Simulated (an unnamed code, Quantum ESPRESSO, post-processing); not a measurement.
# Gate doping of 1T-MgBr2, 1 layer, part 4 of 7

How rigid are the bands of 1T-MgBr2, 1 layer under field-effect doping?

Quantum ESPRESSO 7.5; plane-wave DFT, PBE, GBRV ultrasoft pseudopotentials; geometry by the unnamed code with PAW datasets.

So far. Step 3 (Ground state: neutral sheet, no gate): The run needed 11 iterations to bring the estimated error under 1e-07 Ry. Step 6 (Band structure: neutral sheet, no gate): Along this path the valence top lies at Γ and the conduction bottom at Γ.

## Step 7: SCF with pw.x: charge 0.0261 e against a gate

gate = .true. adds a charged plate at zgate that balances tot_charge; a barrier (block_1 to block_2, block_height) keeps the electrons off it, and dipfield leaves the far side free of field. Negative tot_charge adds electrons. The total energies that the log prints beside a gate are not used here.

File g1.in:

```
&control
  prefix = 'g1'
  outdir = './out'
  pseudo_dir = './pseudo'
  calculation = 'scf'
  tprnfor = .true.
  tefield = .true.
  dipfield = .true.
  gate = .true.
/
&system
  ibrav = 0
  nat = 3
  ntyp = 2
  ecutwfc = 40
  ecutrho = 200
  occupations = 'smearing'
  smearing = 'fd'
  degauss = 0.004
  edir = 3
  emaxpos = 0.224965
  eopreg = 0.01
  eamp = 0.0
  zgate = 0.236965
  block = .true.
  block_1 = 0.155253
  block_2 = 0.318677
  block_height = 2.0
  tot_charge = 0.0261
  nbnd = 18
/
&electrons
  conv_thr = 1e-07
  mixing_beta = 0.4
  electron_maxstep = 120
  mixing_mode = 'local-TF'
  startingpot = 'file'
/
ATOMIC_SPECIES
  Br  79.9040  br_pbe_v1.4.uspp.F.UPF
  Mg  24.3050  mg_pbe_v1.4.uspp.F.UPF
CELL_PARAMETERS angstrom
  3.88116207667494 0.00000000000000 0.00000000000000
  -1.94058103833747 3.36118495460527 -0.00000000000000
  0.00000000000000 0.00000000000000 24.47621236300000
ATOMIC_POSITIONS crystal
  Br  0.666666666667 0.333333333333 0.438425020650
  Mg  0.000000000000 -0.000000000000 0.500000197137
  Br  0.333333333333 0.666666666667 0.561574782213
K_POINTS automatic
  12 12 1 0 0 0
```

Command:

```sh
cp -r out/g0.save out/g1.save
OMP_NUM_THREADS=1 mpirun -n 4 pw.x -nk 4 -in g1.in > g1.out
```

What it wrote:

```text
[banner, memory and clock lines left out]
Program PWSCF v.7.5 starts
[citation notice left out]

[...]
Message from routine setup:
[...]
bravais-lattice index     =            0
     lattice parameter (alat)  =       7.3343  a.u.
     unit-cell volume          =    2154.7406 (a.u.)^3
     number of atoms/cell      =            3
     number of atomic types    =            2
     number of electrons       =        23.97
     number of Kohn-Sham states=           18
     kinetic-energy cutoff     =      40.0000  Ry
     charge density cutoff     =     200.0000  Ry
     scf convergence threshold =      1.0E-07
     mixing beta               =       0.4000
     number of iterations used =            8  local-TF  mixing
     Exchange-correlation=  SLA  PW   PBX  PBC
                           (   1   4   3   4   0   0   0)

[...]
PseudoPot. # 1 for Br read from file:
     ./pseudo/br_pbe_v1.4.uspp.F.UPF
     Pseudo is Ultrasoft + core correction, Zval =  7.0
     Generated by new atomic code, or converted to UPF format
     Using radial grid of  879 points,  6 beta functions with:
                l(1) =   0
                l(2) =   0
                l(3) =   1
                l(4) =   1
                l(5) =   2
                l(6) =   2
     Q(r) pseudized with  8 coefficients,  rinner =    1.100   1.100   1.100
                                                       1.100   1.100

     PseudoPot. # 2 for Mg read from file:
     ./pseudo/mg_pbe_v1.4.uspp.F.UPF
     Pseudo is Ultrasoft, Zval = 10.0
     Generated by new atomic code, or converted to UPF format
     Using radial grid of  821 points,  7 beta functions with:
                l(1) =   0
                l(2) =   0
                l(3) =   0
                l(4) =   1
                l(5) =   1
                l(6) =   2
                l(7) =   2
     Q(r) pseudized with  8 coefficients,  rinner =    1.200   1.200   1.200
                                                       1.200   1.200

     atomic species   valence    mass     pseudopotential
     Br                7.00    79.90400     Br( 1.00)
     Mg               10.00    24.30500     Mg( 1.00)

      6 Sym. Ops. (no inversion) found

                                    s                        frac. trans.

      isym =  1     identity

 cryst.   s( 1) = (     1          0          0      )
                  (     0          1          0      )
                  (     0          0          1      )

 cart.    s( 1) = (  1.0000000  0.0000000  0.0000000 )
                  (  0.0000000  1.0000000  0.0000000 )
                  (  0.0000000  0.0000000  1.0000000 )

      isym =  2     120 deg rotation - cryst. axis [0,0,1]

 cryst.   s( 2) = (     0          1          0      )
                  (    -1         -1          0      )
                  (     0          0          1      )

 cart.    s( 2) = ( -0.5000000 -0.8660254  0.0000000 )
                  (  0.8660254 -0.5000000  0.0000000 )
                  (  0.0000000  0.0000000  1.0000000 )

      isym =  3     120 deg rotation - cryst. axis [0,0,-1]

 cryst.   s( 3) = (    -1         -1          0      )
                  (     1          0          0      )
                  (     0          0          1      )

 cart.    s( 3) = ( -0.5000000  0.8660254  0.0000000 )
                  ( -0.8660254 -0.5000000  0.0000000 )
                  (  0.0000000  0.0000000  1.0000000 )

      isym =  4     inv. 180 deg rotation - cart. axis [1,0,0]

 cryst.   s( 4) = (    -1          0          0      )
                  (     1          1          0      )
                  (     0          0          1      )

 cart.    s( 4) = ( -1.0000000  0.0000000  0.0000000 )
                  (  0.0000000  1.0000000  0.0000000 )
                  (  0.0000000  0.0000000  1.0000000 )

      isym =  5     inv. 180 deg rotation - cryst. axis [0,1,0]

 cryst.   s( 5) = (     1          1          0      )
                  (     0         -1          0      )
                  (     0          0          1      )

 cart.    s( 5) = (  0.5000000  0.8660254  0.0000000 )
                  (  0.8660254 -0.5000000  0.0000000 )
                  (  0.0000000  0.0000000  1.0000000 )

      isym =  6     inv. 180 deg rotation - cryst. axis [1,1,0]

 cryst.   s( 6) = (     0         -1          0      )
                  (    -1          0          0      )
                  (     0          0          1      )

 cart.    s( 6) = (  0.5000000 -0.8660254  0.0000000 )
                  ( -0.8660254 -0.5000000  0.0000000 )
                  (  0.0000000  0.0000000  1.0000000 )

[...]
number of k points=    19  Fermi-Dirac smearing, width (Ry)=  0.0040
[...]
Dense  grid:   103157 G-vectors     FFT dimensions: (  36,  36, 216)

     Smooth grid:    73681 G-vectors     FFT dimensions: (  30,  30, 192)

     Adding charged plate to compensate the charge of the system - add_gatefield
     see PRB 89, 245406 (2014), works only for 2D systems perpendicular to z
                                i.e. 3rd lattice vector is (0,0,c)

        prefactor of the potential in [Ha a.u.]:     0.003520
               position of the gate within cell:     0.23697
         ion-gate + gate-gate contribution to the total energy:     1.499133
                         gate-gate contribution:     0.000708

[...]
negative rho (up, down):  2.449E-04 0.000E+00

[...]
Dipole                0.1638 Ry au,          0.4163 Debye
[...]
total energy              =    -218.03091855 Ry
     estimated scf accuracy    <       0.00004701 Ry

     iteration #  6     ecut=    40.00 Ry     beta= 0.40
[...]
[...]
------------------
[...]
negative rho (up, down):  2.157E-05 0.000E+00

[...]
Dipole                0.1671 Ry au,          0.4249 Debye
[...]
total energy              =    -218.03093550 Ry
     estimated scf accuracy    <       0.00003017 Ry

[...]
iteration #  9     ecut=    40.00 Ry     beta= 0.40
[...]
[...]
------------------
[...]
negative rho (up, down):  1.176E-04 0.000E+00

[...]
Dipole                0.1997 Ry au,          0.5075 Debye
[...]
total energy              =    -218.03093801 Ry
     estimated scf accuracy    <       0.00000178 Ry

     iteration # 10     ecut=    40.00 Ry     beta= 0.40
[...]
[...]
------------------
[...]
negative rho (up, down):  8.676E-05 0.000E+00

[...]
Dipole                0.2006 Ry au,          0.5099 Debye
[...]
total energy              =    -218.03093836 Ry
     estimated scf accuracy    <       0.00000039 Ry

     iteration # 11     ecut=    40.00 Ry     beta= 0.40
[...]
[...]
------------------
[...]
negative rho (up, down):  9.246E-05 0.000E+00

[...]
Dipole                0.2008 Ry au,          0.5105 Debye
[...]
total energy              =    -218.03093835 Ry
     estimated scf accuracy    <       0.00000011 Ry

     iteration # 12     ecut=    40.00 Ry     beta= 0.40
[...]
[...]
------------------
[...]
negative rho (up, down):  8.906E-05 0.000E+00

[...]
Dipole                0.2009 Ry au,          0.5106 Debye
[...]
End of self-consistent calculation

          k = 0.0000 0.0000 0.0000 (  9303 PWs)   bands (ev):

   -79.3050 -46.0701 -46.0663 -46.0663 -18.5408 -18.0392  -7.7525  -5.4425
    -5.3871  -5.3871  -5.0612  -5.0612  -0.2345   0.9955   1.9760   2.4203
     3.2397   3.8367

     occupation numbers
     1.0000   1.0000   1.0000   1.0000   1.0000   1.0000   1.0000   0.9998
     0.9995   0.9995   0.8283   0.8283   0.0000   0.0000   0.0000   0.0000
     0.0000   0.0000

          k = 0.0000 0.0962 0.0000 (  9261 PWs)   bands (ev):

   -79.3050 -46.0701 -46.0665 -46.0664 -18.5111 -18.0235  -7.7250  -5.7134
    -5.4527  -5.3483  -5.2539  -5.0790   0.0300   1.2696   2.0542   2.4971
     3.2754   3.5334

     occupation numbers
     1.0000   1.0000   1.0000   1.0000   1.0000   1.0000   1.0000   1.0000
     0.9998   0.9989   0.9940   0.8699   0.0000   0.0000   0.0000   0.0000
     0.0000   0.0000

[...]
the Fermi energy is    -4.9756 ev

!    total energy              =    -218.03093840 Ry
     estimated scf accuracy    <       0.00000001 Ry
     smearing contrib. (-TS)   =      -0.00040135 Ry
     internal energy E=F+TS    =    -218.03053704 Ry

     The total energy is F=E-TS. E is the sum of the following terms:
     one-electron contribution =    -918.62629744 Ry
     hartree contribution      =     456.37437518 Ry
     xc contribution           =     -69.24636857 Ry
     ewald contribution        =     311.96838517 Ry
     electric field correction =       0.00023539 Ry
     gate field correction     =       1.49913323 Ry

     convergence has been achieved in  12 iterations

     negative rho (up, down):  8.906E-05 0.000E+00

     Forces acting on atoms (cartesian axes, Ry/au):

     atom    1 type  1   force =     0.00000000   -0.00000000    0.00115229
     atom    2 type  2   force =     0.00000000   -0.00000000   -0.00264406
     atom    3 type  1   force =     0.00000000    0.00000000    0.00149177
     The non-local contrib.  to forces
     atom    1 type  1   force =     0.00000000    0.00000000   -0.00394148
     atom    2 type  2   force =     0.00000000    0.00000000    0.01158778
     atom    3 type  1   force =     0.00000000    0.00000000    0.00104689
     The ionic contribution  to forces
     atom    1 type  1   force =    -0.00000000    0.00000000  -23.61455677
     atom    2 type  2   force =     0.00000000   -0.00000000    0.00004250
     atom    3 type  1   force =     0.00000000   -0.00000000   23.61451426
     The local contribution  to forces
     atom    1 type  1   force =    -0.00000000    0.00000000   23.68573180
     atom    2 type  2   force =     0.00000000    0.00000000    0.04291421
     atom    3 type  1   force =     0.00000000   -0.00000000  -23.59831668
     The core correction contribution to forces
     atom    1 type  1   force =     0.00000000   -0.00000000   -0.01991667
     atom    2 type  2   force =     0.00000000    0.00000000    0.00000000
     atom    3 type  1   force =    -0.00000000    0.00000000    0.01802487
     The Hubbard contrib.    to forces
     atom    1 type  1   force =     0.00000000    0.00000000    0.00000000
     atom    2 type  2   force =     0.00000000    0.00000000    0.00000000
     atom    3 type  1   force =     0.00000000    0.00000000    0.00000000
     The SCF correction term to forces
     atom    1 type  1   force =    -0.00000000   -0.00000000   -0.00014793
     atom    2 type  2   force =    -0.00000001    0.00000001   -0.00020122
     atom    3 type  1   force =     0.00000000    0.00000000    0.00010073

     Gate contribution to forces:
     atom    1 type  1   force =     0.00000000   -0.00000000   -0.02942585
     atom    2 type  2   force =     0.00000000   -0.00000000   -0.03336663
     atom    3 type  1   force =     0.00000000   -0.00000000   -0.01728749

     Total force =     0.003247     Total SCF correction =     0.000269

[...]
```

Numbers from this step:

* Fermi energy: -4.976 eV

The run needed 12 iterations to bring the estimated error under 1e-07 Ry.

## Step 8: Density by pp.x

File g1.rho.in:

```
&inputpp
  prefix = 'g1'
  outdir = './out'
  filplot = 'g1.rho.dat'
  plot_num = 0
/
```

Command:

```sh
OMP_NUM_THREADS=1 mpirun -n 4 pp.x -in g1.rho.in > g1.rho.out
```

Numbers from this step:

```
electrons by integration : 23.97 e
```

The density integrates to 23.974 electrons, as the 23.97 of the input ask.

## Step 9: Potential by pp.x

The potential should show the barrier, the kink at the plate, the step of the dipole correction and a flat far side.

File g1.pot.in:

```
&inputpp
  prefix = 'g1'
  outdir = './out'
  filplot = 'g1.pot.dat'
  plot_num = 11
/
```

Command:

```sh
OMP_NUM_THREADS=1 mpirun -n 4 pp.x -in g1.pot.in > g1.pot.out
```

What it wrote:

```text
[banner, memory and clock lines left out]
Program POST-PROC v.7.5 starts
[citation notice left out]

[...]
./out/g1.save/

[...]
negative rho (up, down):  8.906E-05 0.000E+00

     Adding external electric field

     Computed dipole along edir(3) :
        Dipole                0.2009 Ry au,          0.5106 Debye
        Dipole field          0.0012 Ry au,

        Potential amp.       -0.1073 Ry
        Total length         45.7908 bohr

     Calling punch_plot, plot_num =  11

     Adding external electric field

     Computed dipole along edir(3) :
        Dipole                0.2009 Ry au,          0.5106 Debye
        Dipole field          0.0012 Ry au,

        Potential amp.       -0.1073 Ry
        Total length         45.7908 bohr

     Writing data to file  g1.pot.dat
     Message from routine chdens:
     namelist plot not found or invalid, exiting
```

Electrostatic potential energy of an electron, with the sawtooth; zero at the Fermi level. Potential energy, planar mean against z:

| z (Å) | potential energy, planar mean (eV) |
| --- | --- |
| 0 | 7.29 |
| 1 | 7.29 |
| 2 | 7.29 |
| 3 | 7.29 |
| 4 | 28.4 |
| 5 | 34.5 |
| 6 | 35.9 |
| 7 | 35.5 |
| 8 | 7.97 |
| 9 | 7.47 |
| 10 | 3.23 |
| 11 | 4.82 |
| 12 | -3.37 |
| 13 | -0.757 |
| 14 | 6.12 |
| 15 | 6.48 |
| 16 | 7.26 |
| 17 | 7.29 |
| 18 | 7.29 |
| 19 | 7.29 |
| 20 | 7.29 |
| 21 | 7.29 |
| 22 | 7.29 |
| 23 | 7.29 |
| 24 | 7.29 |

## Step 10: Induced charge

The planar mean by z:

```csv
z (Å),planar mean (e/Å³)
5,-3.3e-8
6,-7.2e-7
7,-1.6e-5
8,-1.3e-4
9,-5.4e-4
10,-9.4e-4
11,-4.6e-4
12,3.6e-4
13,-2.4e-4
14,-1.7e-4
15,5.1e-5
16,5.7e-6
17,4.4e-7
18,3.1e-8
```

Table of running integral, electrons below z by z:

| z (Å) | running integral, electrons below z (e/Å²) |
| --- | --- |
| 5 | -1.3e-8 |
| 6 | -2.8e-7 |
| 7 | -6.2e-6 |
| 8 | -8.0e-5 |
| 9 | -3.9e-4 |
| 10 | -0.00132 |
| 11 | -0.00196 |
| 12 | -0.00175 |
| 13 | -0.00180 |
| 14 | -0.00204 |
| 15 | -0.00202 |
| 16 | -0.00200 |
| 17 | -0.00200 |
| 18 | -0.00200 |
| 19 | -0.00200 |
| 20 | -0.00200 |
| 21 | -0.00200 |
| 22 | -0.00200 |
| 23 | -0.00200 |
| 24 | -0.00200 |

## Step 11: Self-consistent run: charge 0.0782 e against a gate

g2.in is the input of step 7 with these lines changed:

```diff
@@ -1,3 +1,3 @@
 &control
-  prefix = 'g1'
+  prefix = 'g2'
   outdir = './out'
@@ -28,3 +28,3 @@
   block_height = 2.0
-  tot_charge = 0.0261
+  tot_charge = 0.0782
   nbnd = 18
```

Command:

```sh
cp -r out/g1.save out/g2.save
OMP_NUM_THREADS=1 mpirun -n 4 pw.x -nk 4 -in g2.in > g2.out
```

What it wrote:

```text
[banner, memory and clock lines left out]
Program PWSCF v.7.5 starts
[...]
Message from routine setup:
[...]
number of electrons       =        23.92
     number of Kohn-Sham states=           18
     kinetic-energy cutoff     =      40.0000  Ry
     charge density cutoff     =     200.0000  Ry
[...]
number of k points=    19  Fermi-Dirac smearing, width (Ry)=  0.0040
[...]
Dense  grid:   103157 G-vectors     FFT dimensions: (  36,  36, 216)
[...]
The initial density is read from file :
[...]
negative rho (up, down):  8.887E-05 0.000E+00
[...]
Starting wfcs are   13 randomized atomic wfcs +    5 random wfcs
[...]
negative rho (up, down):  1.576E-04 0.000E+00
[...]
estimated scf accuracy    <       0.03197081 Ry
[...]
negative rho (up, down):  1.597E-03 0.000E+00
[...]
estimated scf accuracy    <       0.02190442 Ry
[...]
negative rho (up, down):  2.102E-03 0.000E+00
[...]
estimated scf accuracy    <       0.00264461 Ry
[...]
negative rho (up, down):  2.063E-03 0.000E+00
[...]
estimated scf accuracy    <       0.00047983 Ry
[...]
negative rho (up, down):  1.407E-03 0.000E+00
[...]
estimated scf accuracy    <       0.00015523 Ry
[...]
negative rho (up, down):  5.845E-04 0.000E+00
[...]
estimated scf accuracy    <       0.00011011 Ry
[...]
negative rho (up, down):  8.890E-08 0.000E+00
[...]
estimated scf accuracy    <       0.00007865 Ry
[...]
negative rho (up, down):  8.696E-04 0.000E+00
[...]
estimated scf accuracy    <       0.00003922 Ry
[...]
negative rho (up, down):  2.818E-04 0.000E+00
[...]
estimated scf accuracy    <       0.00002050 Ry
[...]
negative rho (up, down):  2.707E-04 0.000E+00
[...]
estimated scf accuracy    <       0.00000422 Ry
[...]
negative rho (up, down):  1.289E-04 0.000E+00
[...]
estimated scf accuracy    <       0.00000241 Ry
[...]
negative rho (up, down):  9.897E-05 0.000E+00
[...]
estimated scf accuracy    <       0.00000032 Ry
[...]
negative rho (up, down):  8.370E-05 0.000E+00
[...]
Total length         45.7908 bohr
[...]
estimated scf accuracy    <       0.00000012 Ry
[...]
negative rho (up, down):  8.993E-05 0.000E+00
[...]
Computed dipole along edir(3) :
[...]
Dipole                0.6139 Ry au,          1.5603 Debye
        Dipole field          0.0036 Ry au,
        Potential amp.       -0.3279 Ry
        Total length         45.7908 bohr
[...]
the Fermi energy is    -5.2755 ev
!    total energy              =    -215.38572511 Ry
     estimated scf accuracy    <          8.4E-09 Ry
     smearing contrib. (-TS)   =      -0.00092422 Ry
     internal energy E=F+TS    =    -215.38480089 Ry
[...]
one-electron contribution =    -917.74005426 Ry
     hartree contribution      =     455.09527185 Ry
     xc contribution           =     -69.21072925 Ry
     ewald contribution        =     311.96838517 Ry
     electric field correction =       0.00219757 Ry
     gate field correction     =       4.50012803 Ry
     convergence has been achieved in  14 iterations
     negative rho (up, down):  8.993E-05 0.000E+00
[...]
Total force =     0.006076     Total SCF correction =     0.000040
[...]
```

Numbers from this step:

| Property | Result |
| --- | --- |
| Fermi energy | -5.276 eV |

## Step 12: Density by pp.x

File g2.rho.in:

```
&inputpp
  prefix = 'g2'
  outdir = './out'
  filplot = 'g2.rho.dat'
  plot_num = 0
/
```

Command:

```sh
OMP_NUM_THREADS=1 mpirun -n 4 pp.x -in g2.rho.in > g2.rho.out
```

Numbers from this step:

| Property | Result |
| --- | --- |
| electrons by integration | 23.92 e |

[end of part 4 of 7]

[Logs are printed without paths, hosts, clocks, repeated set-up lines and the standing remarks that a program may print on its own settings, such as how far it seeks lower states.]

[Hosts, paths, dates, database ids (printed as entryN), source tags and the programs' standing remarks are cut or masked in the printed files.]

[Maps of the electrostatic potential energy from the unnamed code leave out the sawtooth potential of an applied field or a dipole correction, so their vacuum need not be flat; planar profiles and work functions include it.]
